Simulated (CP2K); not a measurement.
# Near-edge X-ray absorption of pyrazine by TDDFT, part 2 of 2

Aim: the absorption lines of gas-phase pyrazine (N K edge), atom by atom, and how they depend on functional, basis and the core-level correction.

CP2K 2026.2; core excitations of pyrazine by linear-response TDDFT with core-valence separation.

So far. Step 4 (GW2X correction, N K edge): Against PBEh(45%) in aug-cc-pVDZ, the leading line moves by +4.97 eV, to 399.48 eV. Step 5 (Another functional, N K edge): Against PBEh(45%) in aug-cc-pVDZ, the leading line moves by +2.20 eV, to 396.71 eV; the strength of N3's goes from 0.0540 to 0.0574. The next line of N3 over the strength cut lies 6.32 eV higher, against 6.14.

## 6. GW2X on another functional, N K edge

Level of this step: core excitations by linear-response TDDFT with core-valence separation, all-electron GAPW, BHandHLYP, GW2X correction of the core level (CP2K).

Changed: functional from PBEh(45%) to BHandHLYP and GW2X switched on. The orbitals of the earlier run with this functional and basis are copied in, so most of the SCF is skipped.

File run.inp:

```
&GLOBAL
  PROJECT mol
  RUN_TYPE ENERGY
  PRINT_LEVEL LOW
  PREFERRED_DIAG_LIBRARY SCALAPACK
&END GLOBAL
&FORCE_EVAL
  &DFT
    BASIS_SET_FILE_NAME EMSL_BASIS_SETS
    POTENTIAL_FILE_NAME POTENTIAL
    AUTO_BASIS RI_XAS MEDIUM
    CHARGE 0
    &MGRID
      CUTOFF 300
      REL_CUTOFF 50
      NGRIDS 5
    &END MGRID
    &QS
      METHOD GAPW
    &END QS
    &POISSON
      PERIODIC NONE
      PSOLVER WAVELET
    &END POISSON
    &SCF
      SCF_GUESS RESTART
      EPS_SCF 1.0E-07
      MAX_SCF 60
    &END SCF
    &XC
      &XC_FUNCTIONAL
        &HYB_GGA_XC_BHANDHLYP
        &END HYB_GGA_XC_BHANDHLYP
      &END XC_FUNCTIONAL
      &HF
        FRACTION 0.5
        &MEMORY
          MAX_MEMORY 6000
        &END MEMORY
      &END HF
    &END XC
    &XAS_TDP
      &DONOR_STATES
        DEFINE_EXCITED BY_INDEX
        ATOM_LIST 3
        STATE_TYPES 1s
        N_SEARCH 6
        LOCALIZE
      &END DONOR_STATES
      TAMM_DANCOFF T
      N_EXCITED 30
      GRID N 150 200
      &KERNEL
        RI_REGION 3
        &XC_FUNCTIONAL
          &HYB_GGA_XC_BHANDHLYP
          &END HYB_GGA_XC_BHANDHLYP
        &END XC_FUNCTIONAL
        &EXACT_EXCHANGE
          FRACTION 0.5
        &END EXACT_EXCHANGE
      &END KERNEL
      &GW2X
      &END GW2X
    &END XAS_TDP
    &LOCALIZE
    &END LOCALIZE
  &END DFT
  &SUBSYS
    &CELL
      ABC 13 13 13
      PERIODIC NONE
    &END CELL
    &TOPOLOGY
      &CENTER_COORDINATES
      &END CENTER_COORDINATES
    &END TOPOLOGY
    &COORD
      C     1.106434   -0.746734    0.040622
      C     1.165447    0.650305    0.017777
      N     0.059523    1.411278   -0.025549
      C    -1.106434    0.746734   -0.040622
      C    -1.165447   -0.650305   -0.017777
      N    -0.059523   -1.411278    0.025549
      H     2.016957   -1.350186    0.070492
      H     2.126305    1.170465    0.035292
      H    -2.016957    1.350186   -0.070492
      H    -2.126305   -1.170465   -0.035292
    &END COORD
    &KIND C
      BASIS_SET aug-cc-pVDZ
      POTENTIAL ALL
    &END KIND
    &KIND N
      BASIS_SET aug-cc-pVDZ
      POTENTIAL ALL
    &END KIND
    &KIND H
      BASIS_SET aug-cc-pVDZ
      POTENTIAL ALL
    &END KIND
  &END SUBSYS
&END FORCE_EVAL
```

The run is started by

```sh
> OMP_NUM_THREADS=4 cp2k.psmp -i run.inp -o run.out
```

Numbers of over 12 decimals in the logs are rounded to 6 here.

The program printed:

```text
 [... SCF ...]
 Total energy:                                              -264.187627
 [...]
  # Start of calculations for donor state of type 1s for atom   3 of kind N
    The following localized MO(s) have been associated with the donor state(s)
    based on the overlap with the components of a minimal STO basis:
                                             Spin   MO index     overlap(sum)
                                                1          1          0.99126
[...]
4                        0.000060
      Final GW2X shift for this donor MO (eV):   2.091272
    Calculations done:
    First singlet XAS excitation energy (eV):                398.798728
    Ionization potentials for XPS (GW2X):                    406.011518
  !===========================================================================!
  !     End of TDDFPT driven X-rays absorption spectroscopy calculations      !
  !===========================================================================!
 ENERGY| Total FORCE_EVAL ( QS ) energy [hartree]           -262.700728
```

The job ended after 14 s (4 threads of Arm Neoverse V1, shared host; peak memory 1.9 GiB; 39 s of CPU time).

The closing ENERGY line (-262.701 Ha) differs from the SCF total energy (-264.188 Ha); it is printed after the GW2X step and isn't used here.

Against PBEh(45%) in aug-cc-pVDZ, the leading line moves by +4.29 eV, to 398.80 eV. The next line of N3 over the strength cut lies 6.32 eV higher, against 6.14.

```
atom  GW2X shift (eV)  core ionisation energy (eV)  leading line (eV)  term value (eV)
  N3             2.09                       406.01             398.80             7.21
```

## 7. Another basis, N K edge

Changed: basis from aug-cc-pVDZ to 6-31G*.

File run.inp:

```
&GLOBAL
  PROJECT mol
  RUN_TYPE ENERGY
  PRINT_LEVEL LOW
  PREFERRED_DIAG_LIBRARY SCALAPACK
&END GLOBAL
&FORCE_EVAL
  &DFT
    BASIS_SET_FILE_NAME EMSL_BASIS_SETS
    POTENTIAL_FILE_NAME POTENTIAL
    AUTO_BASIS RI_XAS MEDIUM
    CHARGE 0
    &MGRID
      CUTOFF 300
      REL_CUTOFF 50
      NGRIDS 5
    &END MGRID
    &QS
      METHOD GAPW
    &END QS
    &POISSON
      PERIODIC NONE
      PSOLVER WAVELET
    &END POISSON
    &SCF
      SCF_GUESS ATOMIC
      EPS_SCF 1.0E-07
      MAX_SCF 60
    &END SCF
    &XC
      &XC_FUNCTIONAL
        &HYB_GGA_XC_PBEH
          _BETA 0.45
        &END HYB_GGA_XC_PBEH
      &END XC_FUNCTIONAL
      &HF
        FRACTION 0.45
        &MEMORY
          MAX_MEMORY 6000
        &END MEMORY
      &END HF
    &END XC
    &XAS_TDP
      &DONOR_STATES
        DEFINE_EXCITED BY_INDEX
        ATOM_LIST 3
        STATE_TYPES 1s
        N_SEARCH 6
        LOCALIZE
      &END DONOR_STATES
      TAMM_DANCOFF T
      N_EXCITED 30
      GRID N 150 200
      &KERNEL
        RI_REGION 3
        &XC_FUNCTIONAL
          &HYB_GGA_XC_PBEH
            _BETA 0.45
          &END HYB_GGA_XC_PBEH
        &END XC_FUNCTIONAL
        &EXACT_EXCHANGE
          FRACTION 0.45
        &END EXACT_EXCHANGE
      &END KERNEL
    &END XAS_TDP
    &LOCALIZE
    &END LOCALIZE
  &END DFT
  &SUBSYS
    &CELL
      ABC 13 13 13
      PERIODIC NONE
    &END CELL
    &TOPOLOGY
      &CENTER_COORDINATES
      &END CENTER_COORDINATES
    &END TOPOLOGY
    &COORD
      C     1.106434   -0.746734    0.040622
      C     1.165447    0.650305    0.017777
      N     0.059523    1.411278   -0.025549
      C    -1.106434    0.746734   -0.040622
      C    -1.165447   -0.650305   -0.017777
      N    -0.059523   -1.411278    0.025549
      H     2.016957   -1.350186    0.070492
      H     2.126305    1.170465    0.035292
      H    -2.016957    1.350186   -0.070492
      H    -2.126305   -1.170465   -0.035292
    &END COORD
    &KIND C
      BASIS_SET 6-31G*
      POTENTIAL ALL
    &END KIND
    &KIND N
      BASIS_SET 6-31G*
      POTENTIAL ALL
    &END KIND
    &KIND H
      BASIS_SET 6-31G*
      POTENTIAL ALL
    &END KIND
  &END SUBSYS
&END FORCE_EVAL
```

The program printed:

```text
 [... SCF ...]
 Total energy:                                              -264.018093
 [...]
  # Start of calculations for donor state of type 1s for atom   3 of kind N
    The following localized MO(s) have been associated with the donor state(s)
    based on the overlap with the components of a minimal STO basis:
                                             Spin   MO index     overlap(sum)
                                                1          2          0.99714
    The next best overlap for spin 1 is 0.00000 for MO with index    1
    Mulliken population analysis retricted to the associated MO(s) yields:
                                                  Spin  MO index     charge
                                                     1         2      0.997
    Calculations done:
    First singlet XAS excitation energy (eV):                394.534361
  !===========================================================================!
  !     End of TDDFPT driven X-rays absorption spectroscopy calculations      !
  !===========================================================================!
 ENERGY| Total FORCE_EVAL ( QS ) energy [hartree]           -264.018093
```

The job ended after 24 s (4 threads; peak memory 1.4 GiB; 50 s of CPU time).

Against PBEh(45%) in aug-cc-pVDZ, the leading line moves by +0.02 eV, to 394.53 eV. The next line of N3 over the strength cut lies 7.77 eV higher, against 6.14.

| atom | energy (eV) | states | strength, one atom |
| --- | --- | --- | --- |
| N3 (bonded to 2 C), 2 alike | 394.53 | 1 | 0.0536 |
|  | 402.30 | 1 | 0.0089 |
|  | 402.70 | 1 | 0.0141 |
|  | 403.17 | 1 | 0.0041 |

## 8. Full TDDFT, N K edge

Changed: the Tamm–Dancoff approximation dropped. The orbitals of the earlier run with this functional and basis are copied in, so most of the SCF is skipped.

File run.inp:

```
&GLOBAL
  PROJECT mol
  RUN_TYPE ENERGY
  PRINT_LEVEL LOW
  PREFERRED_DIAG_LIBRARY SCALAPACK
&END GLOBAL
&FORCE_EVAL
  &DFT
    BASIS_SET_FILE_NAME EMSL_BASIS_SETS
    POTENTIAL_FILE_NAME POTENTIAL
    AUTO_BASIS RI_XAS MEDIUM
    CHARGE 0
    &MGRID
      CUTOFF 300
      REL_CUTOFF 50
      NGRIDS 5
    &END MGRID
    &QS
      METHOD GAPW
    &END QS
    &POISSON
      PERIODIC NONE
      PSOLVER WAVELET
    &END POISSON
    &SCF
      SCF_GUESS RESTART
      EPS_SCF 1.0E-07
      MAX_SCF 60
    &END SCF
    &XC
      &XC_FUNCTIONAL
        &HYB_GGA_XC_PBEH
          _BETA 0.45
        &END HYB_GGA_XC_PBEH
      &END XC_FUNCTIONAL
      &HF
        FRACTION 0.45
        &MEMORY
          MAX_MEMORY 6000
        &END MEMORY
      &END HF
    &END XC
    &XAS_TDP
      &DONOR_STATES
        DEFINE_EXCITED BY_INDEX
        ATOM_LIST 3
        STATE_TYPES 1s
        N_SEARCH 6
        LOCALIZE
      &END DONOR_STATES
      TAMM_DANCOFF F
      N_EXCITED 30
      GRID N 150 200
      &KERNEL
        RI_REGION 3
        &XC_FUNCTIONAL
          &HYB_GGA_XC_PBEH
            _BETA 0.45
          &END HYB_GGA_XC_PBEH
        &END XC_FUNCTIONAL
        &EXACT_EXCHANGE
          FRACTION 0.45
        &END EXACT_EXCHANGE
      &END KERNEL
    &END XAS_TDP
    &LOCALIZE
    &END LOCALIZE
  &END DFT
  &SUBSYS
    &CELL
      ABC 13 13 13
      PERIODIC NONE
    &END CELL
    &TOPOLOGY
      &CENTER_COORDINATES
      &END CENTER_COORDINATES
    &END TOPOLOGY
    &COORD
      C     1.106434   -0.746734    0.040622
      C     1.165447    0.650305    0.017777
      N     0.059523    1.411278   -0.025549
      C    -1.106434    0.746734   -0.040622
      C    -1.165447   -0.650305   -0.017777
      N    -0.059523   -1.411278    0.025549
      H     2.016957   -1.350186    0.070492
      H     2.126305    1.170465    0.035292
      H    -2.016957    1.350186   -0.070492
      H    -2.126305   -1.170465   -0.035292
    &END COORD
    &KIND C
      BASIS_SET aug-cc-pVDZ
      POTENTIAL ALL
    &END KIND
    &KIND N
      BASIS_SET aug-cc-pVDZ
      POTENTIAL ALL
    &END KIND
    &KIND H
      BASIS_SET aug-cc-pVDZ
      POTENTIAL ALL
    &END KIND
  &END SUBSYS
&END FORCE_EVAL
```

The program printed:

```text
 [... SCF ...]
 Total energy:                                              -264.056722
 [...]
  # Start of calculations for donor state of type 1s for atom   3 of kind N
    The following localized MO(s) have been associated with the donor state(s)
    based on the overlap with the components of a minimal STO basis:
                                             Spin   MO index     overlap(sum)
                                                1          1          0.99127
    The next best overlap for spin 1 is 0.00000 for MO with index    1
    Mulliken population analysis retricted to the associated MO(s) yields:
                                                  Spin  MO index     charge
                                                     1         1      0.991
    Calculations done:
    First singlet XAS excitation energy (eV):                394.514167
  !===========================================================================!
  !     End of TDDFPT driven X-rays absorption spectroscopy calculations      !
  !===========================================================================!
 ENERGY| Total FORCE_EVAL ( QS ) energy [hartree]           -264.056722
```

The job ended after 13 s (4 threads; peak memory 1.9 GiB).

Against PBEh(45%) in aug-cc-pVDZ, the leading lines stay where they were.

## 9. The N K edge level by level

```
           level  exact exchange (%)  N3 (eV)
       PBEh(45%)                  45   394.51
       BHandHLYP                  50   396.71
PBEh(45%) + GW2X                  45   399.48
BHandHLYP + GW2X                  50   398.80
```

Leading lines.

## 10. Outcome

| Item | Value |
| --- | --- |
| N 1s ionisation energy, PBEh(45%) + GW2X | N3 406.23 eV |
| N K edge, leading lines, PBEh(45%) + GW2X | N3 399.48 eV |

With GW2X the ionisation energy of N3 follows the functional less (406.23 and 406.01 eV) than the term value does (6.75 and 7.21 eV). At the N K edge the leading line of N3 moves from 394.5 eV (PBEh(45%)) to 396.7 eV (BHandHLYP); with GW2X it lies at 399.5 eV (PBEh(45%)) and 398.8 eV (BHandHLYP). Lines are vertical, at one geometry, with no vibrational structure. GW2X ionisation energies and lines can be off by 1 to 2 eV either way, and a good line position may hide errors that cancel. These values hold no scalar relativity, about 0.2 eV for N 1s. Rydberg lines, and the discretised continuum above threshold, depend on the basis and the box.

[Banner, clock and machine lines of the logs are left out without a mark of their own.]

[Logs are printed without paths, hosts, clocks, repeated set-up lines and the standing remarks that a program may print on its own settings, such as how far it seeks lower states.]

[Hosts, paths, dates, database ids (printed as entryN), source tags and the programs' standing remarks are cut or masked in the printed files.]
